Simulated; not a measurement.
# Grüneisen parameters and expansion of Mg3SiO (hypothetical, Pm-3m), part 2 of 4

Aim: how the vibrations of Mg3SiO (hypothetical) shift with volume, and the expansion that follows. The crystal structure is hypothetical: it was made by swapping elements on a known structure type.

DFT PBEsol, scalar-relativistic, plane waves, PAW.

So far. Step 2 (A first coarse run): The start is under 9.9 GPa at this level and looks like an insulator or semiconductor on this mesh.

## 5. A second relaxation

The relaxation is run once more from where the first one ended, as the script does after a large change of volume or of the gap, with mesh and occupations reviewed.

input.yaml

```yaml
crystal:
  lattice:
    - [4.1885741001, 0.0, 0.0]
    - [0.0, 4.1885741001, 0.0]
    - [0.0, 0.0, 4.1885741001]
  atoms:
    - { symbol: Mg, position: [0.0, 0.5, 0.5] }
    - { symbol: Mg, position: [0.5, 0.0, 0.5] }
    - { symbol: Mg, position: [0.5, 0.5, 0.0] }
    - { symbol: Si, position: [0.0, 0.0, 0.0] }
    - { symbol: O, position: [0.5, 0.5, 0.5] }
kpoints:
  mp_grid: { grid: [8, 8, 8] }
hamiltonian:
  xc: pbesol
scf:
  occupations: { method: gaussian, width: 0.1 }
output:
  forces: true
  stress: true
  eigenvalues: true
  write_density: true
  write_potential: true
  elf: true
  volumetric_format: npy
relax:
  adjacent_minimum: "off"
  f_tol: 0.005
  max_steps: 80
  cell: { stress_tol: 0.05 }
```

On the command line:

```
$ dft run input.yaml --threads 4 --pin off --max-ram 16384MiB --backend cpu --events-out ev --progress --plain --runs-dir out
```

Numbers of over 12 decimals in the logs are rounded to 6 here.

The program printed:

```text
[...]
Crystal: 5 atoms, lattice volume = 73.485 Å³
Basis set: ecut = 420 eV, 1365 PW (Γ), exchange–correlation on 60×60×60 points (8 copies of the dense FFT grid, shifted against one another)
Bands: 25, of which v1, the nominal top of the filled ones, is band 20 counted from 1 (19 counted from 0)
Symmetry: 48 space group operations
[...]
k-points: 35 of 512
[...]
SCF iter   1: F=—  HF=-6921.172297 eV  |F-HF|=—  |Δ(HF+E_count)|=         —  Δρ=1.12e-2  dr2=1.05e-1  ethr=1.77e-3  ⟨swp⟩=5.5  Hψ=3915  notcnv=0
[...]
SCF iter   7: F=-6921.144354 eV  HF=-6921.144354 eV  |F-HF|=3.43e-9  |Δ(HF+E_count)|=   6.34e-9  Δρ=2.68e-6  dr2=4.71e-9  ethr=2.50e-10  ⟨swp⟩=11.9  Hψ=6180  notcnv=0
SCF 1 converged in 7 iterations: F = -6921.144354 eV  dr2 = 4.71e-9
[...]
relax step   1: F+E_penalty+E_count = -6921.14435378 eV  Δ(F+E_penalty+E_count) = +0.000e0 eV  max|allowed force component| = 1.965e-28 eV/Å  Δτ_max = 0.0000 Å  P = +0.039 GPa  Ω = 73.485 Å³  (7 SCF iters, dr2 threshold 1.00e-7 eV, accepted)
[...]
SCF iter   5: F=-6921.144354 eV  HF=-6921.144354 eV  |F-HF|=5.55e-11  |Δ(HF+E_count)|=  6.46e-11  Δρ=4.67e-7  dr2=4.41e-11  ethr=1.00e-12  ⟨swp⟩=6.1  Hψ=3610  notcnv=0
SCF 2 converged in 5 iterations: F = -6921.144354 eV  dr2 = 4.41e-11
[...]
relax step   2: F+E_penalty+E_count = -6921.14435378 eV  Δ(F+E_penalty+E_count) = -1.711e-9 eV  max|allowed force component| = 1.985e-28 eV/Å  Δτ_max = 0.0000 Å  P = +0.039 GPa  Ω = 73.485 Å³  stress off target by 3.86e-2 GPa  SCF on the basis re-selected at this cell (its energy is not comparable with the rows above)  (5 SCF iters)
[...]
SCF converged after 5 iterations
Free energy (F): -6921.144354 eV
[...]
Internal energy: -6921.142481 eV  (E = F + TS)
E sigma→0 (E₀):  -6921.143417 eV
Entropy (-TS):   -0.001873 eV (-0.375 meV/atom)
Fermi energy:    8.800435 eV
[...]
--- Stress (GPa, compression-positive) ---
        0.038585      -0.000000       0.000000
       -0.000000       0.038585       0.000000
        0.000000       0.000000       0.038585
  P = ⅓ Tr σ = 0.0386 GPa (0.386 kbar)
--- Band table (eV; the first three rows and the last of 35) ---
  k-point 0: bands = [... 16 lower, 2.4680, 8.3150, 8.3150, 8.3150, 9.3534, 9.3534, 10.6063, 14.4681, ... 1 higher]
  k-point 1: bands = [... 16 lower, 2.4884, 7.2153, 8.2865, 8.2865, 9.4654, 10.0447, 11.4364, 13.9736, ... 1 higher]
  k-point 2: bands = [... 16 lower, 2.5880, 5.8389, 8.2110, 8.2110, 9.7812, 10.7293, 13.2891, 13.2891, ... 1 higher]
  k-point 34: bands = [... 16 lower, 2.3322, 5.2885, 5.2885, 5.2885, 10.4942, 10.4942, 10.4942, 13.3163, ... 1 higher]
--- Relaxed structure (1 steps of the walk, 1 accepted, 1 SCFs on fresh bases) ---
[...]
cell:  # Å, volume = 73.4850 Å³
    - [4.1885741001, 0.0, 0.0]
    - [0.0, 4.1885741001, 0.0]
    - [0.0, 0.0, 4.1885741001]
  atoms:
    - { symbol: Mg, position: [0.0, 0.500000, 0.500000] }
    - { symbol: Mg, position: [0.500000, 0.0, 0.500000] }
    - { symbol: Mg, position: [0.500000, 0.500000, 0.0] }
    - { symbol: Si, position: [0.0, 0.0, 0.0] }
    - { symbol: O, position: [0.500000, 0.500000, 0.500000] }
```

The job ended after 2.4 s (4 threads of Arm Neoverse V1, shared host; peak memory 0.39 GiB; 8.4 s of CPU time).

Little changed from the start: no atom moved by 0.005 Å and no cell edge by 0.1 %.

This step gave:

```
pressure : 0.03858 GPa
```

Valence density in the ac plane at fractional y = 0.500, with atoms of Mg and O within 0.2 Å of it. It is the smooth field of the valence electrons, not physical close to the nuclei.

Values in e/Å³, 14 rows by 14 columns, each cell a mean:
```
 0  0  0  0  0  2 11 16  7  1  0  0  0  0
 0  0  0  0  0  0  2  4  1  0  0  0  0  0
 0  0  0  0  0  0  0  0  0  0  0  0  0  0
 0  0  0  0  0  0  0  0  0  0  0  0  0  0
 2  1  0  0  0  1  1  2  1  1  0  0  0  1
10  5  0  0  1  1  4  5  3  1  0  0  1  7
25 12  1  0  1  2  6  7  5  2  0  0  4 16
17  8  1  0  1  2  5  6  4  1  0  0  2 11
 3  1  0  0  0  1  2  2  1  1  0  0  0  2
 0  0  0  0  0  0  1  1  1  0  0  0  0  0
 0  0  0  0  0  0  0  0  0  0  0  0  0  0
 0  0  0  0  0  0  1  1  0  0  0  0  0  0
 0  0  0  0  0  1  8 12  5  1  0  0  0  0
 0  0  0  0  0  3 17 25 10  2  0  0  0  0
```
Columns run along a (4.2 Å), rows up along c (4.2 Å). Atoms in or near the plane, at fractional coordinates: Mg at (0.00, 0.50), Mg at (0.50, 0.00), O at (0.50, 0.50).

Electrostatic potential energy in the ac plane at fractional y = 0.500, with atoms of Mg and O within 0.2 Å of it. With pseudopotentials it is smooth inside the atoms' cores, unlike the true potential.

Ten even steps from '_' (-70 eV) to '@' (11 eV), each cell a mean:
```
@@@@@@@@%%++..__--**%%@@@@@@
@@@@@@@@%%##++==**%%@@@@@@@@
@@@@@@@@@@@@%%%%%%@@@@@@@@@@
%%@@@@@@@@@@@@@@@@@@@@@@@@%%
**##%%@@@@@@####%%@@@@@@%%**
..--##%%@@##++==++%%@@%%**--
__..**%%@@**--::==##@@%%==__
__::##%%@@##==--++##@@%%++..
++**%%@@@@@@##**##@@@@@@##++
%%%%@@@@@@@@@@@@@@@@@@@@%%%%
@@@@@@@@@@@@%%%%%%@@@@@@@@@@
@@@@@@@@@@%%##**##%%@@@@@@@@
@@@@@@@@%%**::..--##@@@@@@@@
@@@@@@@@%%++____..**%%@@@@@@
```
Columns run along a (4.2 Å; values clipped at the 3rd and 97th percentile), rows up along c (4.2 Å). Atoms in or near the plane, at fractional coordinates: Mg at (0.00, 0.50), Mg at (0.50, 0.00), O at (0.50, 0.50).

ELF in the ac plane at fractional y = 0.500, with atoms of Mg and O within 0.2 Å of it. It is the smooth field of the valence electrons, not physical close to the nuclei.

Ten even steps from '_' (0.04) to '@' (0.82), each cell a mean:
```
----::..__--==--==::__..----
----::..__..----::____..----
........______________......
______..::==++++++--..______
--..__..++%%@@@@@@%%--____::
====....##@@@@%%@@@@++__::==
::==::..%%@@**==%%@@++__----
--==....%%@@%%**@@@@++__--==
--::__..**@@@@@@@@%%==__..--
______..--**%%%%##++::______
............................
::::::..____..::..____..::::
----::..__::======..__..----
----::..__----::==--__..----
```
Columns run along a (4.2 Å), rows up along c (4.2 Å). Atoms in or near the plane, at fractional coordinates: Mg at (0.00, 0.50), Mg at (0.50, 0.00), O at (0.50, 0.50).

## 6. Tight relaxation

The relaxation is repeated with tighter thresholds on force and stress, since phonons are sensitive to what is left; a change of mesh or smearing in the input moves the cell too.

input.yaml, the sections that differ from step 5:

```yaml
scf:
  occupations: { method: methfessel_paxton, width: 0.2 }
output:
  forces: true
  stress: true
  eigenvalues: true
relax:
  adjacent_minimum: "off"
  f_tol: 0.001
  max_steps: 60
  cell: { stress_tol: 0.01 }
# crystal, kpoints, hamiltonian: as in step 5
```

The program printed:

```text
[...]
Crystal: 5 atoms, lattice volume = 73.485 Å³
Basis set: ecut = 420 eV, 1365 PW (Γ), exchange–correlation on 60×60×60 points (8 copies of the dense FFT grid, shifted against one another)
Bands: 25, of which v1, the nominal top of the filled ones, is band 20 counted from 1 (19 counted from 0)
Symmetry: 48 space group operations
[...]
k-points: 35 of 512
[...]
--- Relaxed structure (3 steps of the walk, 3 accepted, 1 SCFs on fresh bases) ---
[...]
cell:  # Å, volume = 73.5130 Å³
    - [4.189105, 0, 0.0]
    - [0, 4.189105, 0]
    - [0.0, 0, 4.189105]
  atoms:
    - { symbol: Mg, position: [0, 0.5, 0.5] }
    - { symbol: Mg, position: [0.5, 0, 0.5] }
    - { symbol: Mg, position: [0.5, 0.5, 0] }
    - { symbol: Si, position: [0, 0, 0] }
    - { symbol: O, position: [0.5, 0.5, 0.5] }
[key lines of the parts left out:]
SCF converged after 7 iterations
Free energy (F): -6921.143205 eV
Fermi energy:    8.798782 eV
P = ⅓ Tr σ = 0.0008 GPa (0.008 kbar)
```

It took 4 s on 4 threads; peak memory 0.4 GiB; 14 s of CPU time.

Little changed from the start: no atom moved by 0.005 Å and no cell edge by 0.1 %.

Numbers from this step:

```
pressure : 8.28e-4 GPa
```

The residual pressure is 8.3e-4 GPa, small enough for phonons.

## 7. Lattice dynamics at this volume, V/V0 1

Phonons at this volume give one point of F(V, T); meshes stay fixed along the series.

input.yaml

```yaml
crystal:
  lattice:
    - [4.1891053774, 0.0, 0.0]
    - [0.0, 4.1891053774, 0.0]
    - [0.0, 0.0, 4.1891053774]
  atoms:
    - { symbol: Mg, position: [0.0, 0.5, 0.5] }
    - { symbol: Mg, position: [0.5, 0.0, 0.5] }
    - { symbol: Mg, position: [0.5, 0.5, 0.0] }
    - { symbol: Si, position: [0.0, 0.0, 0.0] }
    - { symbol: O, position: [0.5, 0.5, 0.5] }
kpoints:
  mp_grid: { grid: [8, 8, 8] }
hamiltonian:
  xc: pbesol
scf:
  occupations: { method: methfessel_paxton, width: 0.2 }
output:
  eigenvalues: true
phonons:
  method: dfpt
  qmesh: [4, 4, 4]
  temperatures: { t_max: 1000, t_step: 50 }
  qpath:
    path:
      - [[0.0, 0.0, 0.0], [0.0, 0.5, 0.0], [0.5, 0.5, 0.0], [0.0, 0.0, 0.0], [0.5, 0.5, 0.5], [0.0, 0.5, 0.0]]
      - [[0.5, 0.5, 0.5], [0.5, 0.5, 0.0]]
    npoints: 10
```

The program printed:

```text
[...]
Crystal: 5 atoms, lattice volume = 73.513 Å³
Basis set: ecut = 420 eV, 1419 PW (Γ), exchange–correlation on 60×60×60 points (8 copies of the dense FFT grid, shifted against one another)
Bands: 25, of which v1, the nominal top of the filled ones, is band 20 counted from 1 (19 counted from 0)
Symmetry: 48 space group operations
k-points: 35 of 512
[...]
SCF iter   1: F=—  HF=-6921.170971 eV  |F-HF|=—  |Δ(HF+E_count)|=         —  Δρ=1.13e-2  dr2=1.06e-1  ethr=1.77e-3  ⟨swp⟩=5.3  Hψ=3784  notcnv=0
[...]
SCF iter   9: F=-6921.143205 eV  HF=-6921.143205 eV  |F-HF|=1.82e-12  |Δ(HF+E_count)|=  9.73e-11  S|Δr|=    0.00e0  Δρ=9.92e-8  dr2=8.44e-12  ethr=1.00e-12  ⟨swp⟩=6.7  Hψ=4689  notcnv=0
SCF 1 converged in 9 iterations: F = -6921.143205 eV  dr2 = 8.44e-12
[...]
SCF iter   1: F=—  HF=-6921.143206 eV  |F-HF|=—  |Δ(HF+E_count)|=         —  Δρ=2.03e-7  dr2=3.25e-11  ethr=3.24e-8  ⟨swp⟩=3.9  Hψ=6369  notcnv=0
eigensolver tolerance schedule: the retry pair's looser diagonalisation over-reported the residual by 398351.93 of it (diagonalisation noise at an unbounded share of the residual, at the tolerance the schedule requests for it); recorded, not acted on — ethr = c·dr2/N_el stays at c = 1.0e-1
[...]
SCF iter   2: F=—  HF=-6921.143205 eV  |F-HF|=—  |Δ(HF+E_count)|=   1.10e-6  S|Δr|=    0.00e0  Δρ=1.27e-7  dr2=9.19e-12  ethr=1.00e-12  ⟨swp⟩=3.2  Hψ=3948  notcnv=0
SCF iter   3: F=-6921.143205 eV  HF=-6921.143205 eV  |F-HF|=1.82e-12  |Δ(HF+E_count)|=  1.82e-12  S|Δr|=    0.00e0  Δρ=6.02e-8  dr2=2.32e-12  ethr=1.00e-12  ⟨swp⟩=1.5  Hψ=2087  notcnv=0
SCF 2 converged in 3 iterations: F = -6921.143205 eV  dr2 = 2.32e-12
phonons: the bands overlap, so this run is a metal and interpolates without the dipole-dipole term. If the crystal is really an insulator or semiconductor, its LO-TO splitting is missing
NSCF: frozen V_eff on 35 k-points
WARN: eigensolver did not converge (k=31): 1 band(s) unlocked after 20 sweeps at ethr=1.03e-12 eV (storage-precision floor; scheduled 1.00e-12 eV) (lowest unlocked band 24, counted from 0; max residual 6.20e-5 eV among the unlocked bands, 6.20e-5 eV over every band; other slots of this pass that fall short are told together in one closing line; warning suppressed until the next SCF loop or pass starts)
[...]
DFPT response loops at q = (0, 0, 0) (fractional): preconditioner auto → Kerker (q_TF=auto, 2.465 Å⁻¹) (partly filled bands, converged f_vac=0.000); β = 1.00, the filter's whole step (`scf.mixing.beta` (0.50) is not read by the response loops under this deck's `scf.mixing.preconditioner`; to damp them name `kerker` or `kerker_dos`, under which they read `scf.mixing.beta`, and type it under 1.00, their step now; both keys bind the ground state too); Broyden in place of MSR1
[...]
SCF converged after 9 iterations
[...]
Free energy (F): -6921.143205 eV
[...]
Internal energy: -6921.143893 eV  (E = F + TS)
E sigma→0 (E₀):  -6921.143377 eV
Entropy (-TS):   0.000688 eV (0.138 meV/atom)
Fermi energy:    8.798781 eV
[...]
--- Band table (eV; the first three rows and the last of 35) ---
  k-point 0: bands = [... 16 lower, 2.4646, 8.3108, 8.3108, 8.3108, 9.3493, 9.3493, 10.5990, 14.4636, ... 1 higher]
  k-point 1: bands = [... 16 lower, 2.4854, 7.2114, 8.2826, 8.2826, 9.4614, 10.0398, 11.4299, 13.9688, ... 1 higher]
  k-point 2: bands = [... 16 lower, 2.5849, 5.8352, 8.2072, 8.2072, 9.7771, 10.7236, 13.2842, 13.2842, ... 1 higher]
  k-point 34: bands = [... 16 lower, 2.3289, 5.2856, 5.2856, 5.2856, 10.4891, 10.4891, 10.4891, 13.3096, ... 1 higher]
--- Phonons (Γ-DFPT): 4 representative perturbations + reference (Σ response iterations 13) ---
  ASR residual: 1.657e-4 → 0.000e0 eV/Å²; symmetrization residual: 2.710e-6 eV/Å²
  ASR residual per site (eV/Å²): 1.66e-4 1.66e-4 1.66e-4 5.12e-6 3.39e-5
  Γ frequencies (cm⁻¹): 0.00 0.00 0.00 171.66 171.66 171.66 203.03 203.03 203.03 303.37 303.37 303.37 436.09 436.09 436.09
--- Phonons (arbitrary-q DFPT): 10 irreducible q on the 4×4×4 mesh ---
  q = [0.0000, 0.0000, 0.0000] (star 1, of the zone-centre solve; hermiticity 5.27e-7, symmetrization 1.13e-12): -0.00 -0.00 0.00 171.66 171.66 171.66 203.03 203.03 203.03 303.37 303.37 303.37 436.09 436.09 436.09
  q = [0.0000, 0.0000, 0.2500] (star 6, 9 solved perturbations in 1560 linear systems a pass and spin channel, the states on 200 of 512 k-point pairs; hermiticity 7.71e-7, symmetrization 3.74e-13): 89.94 89.94 143.88 176.34 177.12 177.12 198.83 198.83 268.57 306.16 306.16 343.40 435.25 435.25 458.10
[...]
q = [0.0000, 0.2500, -0.5000] (star 12, 15 solved perturbations on 200 of 512 k-point pairs; hermiticity 8.79e-7, symmetrization 4.20e-14): 92.55 153.70 155.48 167.11 188.00 189.24 204.53 232.46 281.39 286.50 297.05 383.74 422.14 429.31 434.11
[...]
sum rule: each row above includes the acoustic sum rule's correction from the zone centre's row sums; it moved no ω² by more than (1.36 cm⁻¹)²
  mesh force constants: q→R imaginary residual 1.00e-18; ASR residual 1.657e-4 → 0.000e0 eV/Å²; symmetrization residual 1.066e-14 eV/Å²
  interpolated dispersion: 62 rows × 15 modes
  density of states and harmonic sums: on the 16×16×16 q-mesh, interpolated from the force constants of a 4×4×4 supercell (no non-analytic term)
  largest difference from the sums on the solved wave vectors: F 4.51e-2 eV, S 5.80e-5 and C_V 1.35e-5 eV/K
  zero-point energy: 0.239034 eV/cell   skipped modes (ω ≤ 0): 30, of them read as no rigid motion or as one in doubt: 27 (8.496e-2 modes/cell left out, lowest -45.94 cm⁻¹)   left out of the sums: 5.71e-3 of the cell's modes: C_V's classical limit lies that fraction below 3 k_B per atom; for a crystal, a wire or a layer, F and S can be off by more, and a phonons.interpolated_qmesh denser along its periods is the remedy for the sampling
```

Wall time 11 min (4 threads); peak memory 2.2 GiB; 42 min of CPU time.

This step gave:

| Item | Value |
| --- | --- |
| lowest frequency on the path | -45.94 cm⁻¹ |
| point group | m-3m |
| highest frequency | 480.8 cm⁻¹ |

No LO-TO term. Phonon branches along the path, in cm⁻¹:

```tsv
point	branch 1	branch 2	branch 3	branch 4	branch 12	branch 13	branch 14	branch 15
Γ	0	0	0	172	303	436	436	436
halfway	90	90	144	176	343	435	435	458
X	133	133	177	177	367	435	435	467
halfway	92	154	156	167	384	422	429	434
M	-46	88	177	177	379	379	424	450
halfway	96	116	149	173	375	408	432	458
Γ	0	0	0	172	303	436	436	436
halfway	102	102	120	203	367	410	410	462
R	-34	-34	-34	226	392	392	392	469
halfway	89	102	112	186	357	394	413	466
X	133	133	177	177	367	435	435	467
jump to R	-34	-34	-34	226	392	392	392	469
halfway	-38	98	98	195	378	384	384	481
M	-46	88	177	177	379	379	424	450
```

The phonon density of states has structure finer than the step of the table below, so its rows give means over 20 cm⁻¹, whole bins alone (the curve runs from -47.5 to 482 cm⁻¹). Peaks (cm⁻¹: height): 147.5: 0.0416, 207.5: 0.0984, 267.5: 0.0464, 287.5: 0.0878, 302.5: 0.0923, 432.5: 0.0738, 457.5: 0.0570.

Tetrahedra on 16 16 16, mean over bins of 5 cm⁻¹. Table of phonon density of states by wavenumber; means over each step:

```tsv
wavenumber (cm⁻¹)	phonon density of states (1/cm⁻¹/cell)
-20	0.00192
0	0.00183
20	0.00243
40	0.00521
60	0.00960
80	0.0169
100	0.0303
120	0.0319
140	0.0353
160	0.0294
180	0.0547
200	0.0854
220	0.0589
240	0.0342
260	0.0335
280	0.0445
300	0.0678
320	0.00616
340	0.00300
360	0.0211
380	0.0339
400	0.0299
420	0.0422
440	0.0290
460	0.0320
```

The modes has structure finer than the step of the table below, so its rows give means over 20 cm⁻¹, whole bins alone (the curve runs from -50.2 to 505 cm⁻¹). Peaks (cm⁻¹: height): Mg 103.3: 0.0380, 131.2: 0.0390, 190.6: 0.0359, 228.9: 0.0304, 288.3: 0.0579, 431.3: 0.0233, 459.2: 0.0212; O 204.5: 0.00562, 302.2: 0.0163, 389.4: 0.0264, 431.3: 0.0335, 459.2: 0.0191; Si 204.5: 0.0583, 298.7: 0.00882.

Phonopy on the run's constants, 13x13x13 mesh, Gaussian sigma 4.0 cm⁻¹. Table of modes by wavenumber; means over each step; values in 1/cm⁻¹/cell:

```tsv
wavenumber (cm⁻¹)	Mg	O	Si
-40	0.00198	0	0
-20	0.00156	0	0
0	5.2e-5	1.0e-5	1.6e-5
20	0.00304	2.0e-5	3.8e-5
40	0.00604	1.4e-4	2.4e-4
60	0.00762	3.4e-4	5.9e-4
80	0.0159	6.6e-4	0.00112
100	0.0281	0.00136	0.00236
120	0.0245	0.00143	0.00298
140	0.0288	0.00162	0.00405
160	0.0249	0.00114	0.00602
180	0.0333	0.00202	0.0190
200	0.0316	0.00453	0.0478
220	0.0257	0.00220	0.0314
240	0.0223	0.00143	0.0113
260	0.0210	0.00443	0.00703
280	0.0364	0.00617	0.00333
300	0.0463	0.0125	0.00666
320	0.00577	0.00162	3.7e-4
340	0.00260	7.2e-4	6.8e-5
360	0.0116	0.00847	6.8e-4
380	0.0121	0.0203	0.00168
400	0.00614	0.0225	0.00144
420	0.0142	0.0258	7.3e-4
440	0.0146	0.0160	4.3e-4
460	0.0170	0.0132	5.8e-4
480	0.00680	0.00146	7.2e-5
```

No LO-TO term. Modes at Γ, with each element's share of the kinetic energy:

```tsv
mode	frequency (cm⁻¹)	symmetry	Mg %	Si %	O %
1	0.0	T1u	62	24	14
2	0.0	T1u	62	24	14
3	0.0	T1u	62	24	14
4	171.7	T2u	100	0	0
5	171.7	T2u	100	0	0
6	171.7	T2u	100	0	0
7	203.0	T1u	37	61	2
8	203.0	T1u	37	61	2
9	203.0	T1u	37	61	2
10	303.4	T1u	55	13	31
11	303.4	T1u	55	13	31
12	303.4	T1u	55	13	31
13	436.1	T1u	45	1	53
14	436.1	T1u	45	1	53
15	436.1	T1u	45	1	53
```

Displacements in mode 6 (171.7 cm⁻¹), the largest set to 1:
```
Mg1  0.00 -1.00  0.14
Mg2 -0.09  0.00 -0.14
Mg3  0.09  1.00  0.00
Si4  0.00  0.00  0.00
O5   0.00  0.00  0.00
```

Displacements in mode 14 (436.1 cm⁻¹), the largest set to 1:
```
Mg1  0.00  0.02  0.10
Mg2  0.00 -0.14  0.10
Mg3  0.00  0.02 -0.73
Si4  0.00 -0.02 -0.11
O5   0.00  0.20  1.00
```

The lowest solved frequency is -45.9 cm⁻¹, so the cell is unstable here at these settings (gap near zero, smearing on, k-mesh not tested) and gives no valid free energy.

(Part 2 of 4 ends here.)

[Logs are printed without paths, hosts, clocks, repeated set-up lines and the standing remarks that a program may print on its own settings, such as how far it seeks lower states.]

[Hosts, paths, dates, database ids (printed as entryN), source tags and the programs' standing remarks are cut or masked in the printed files.]

[A step with changed settings may run another functional than the one named; its input shows which.]

[Of the runs on displaced cells, only some may be shown.]
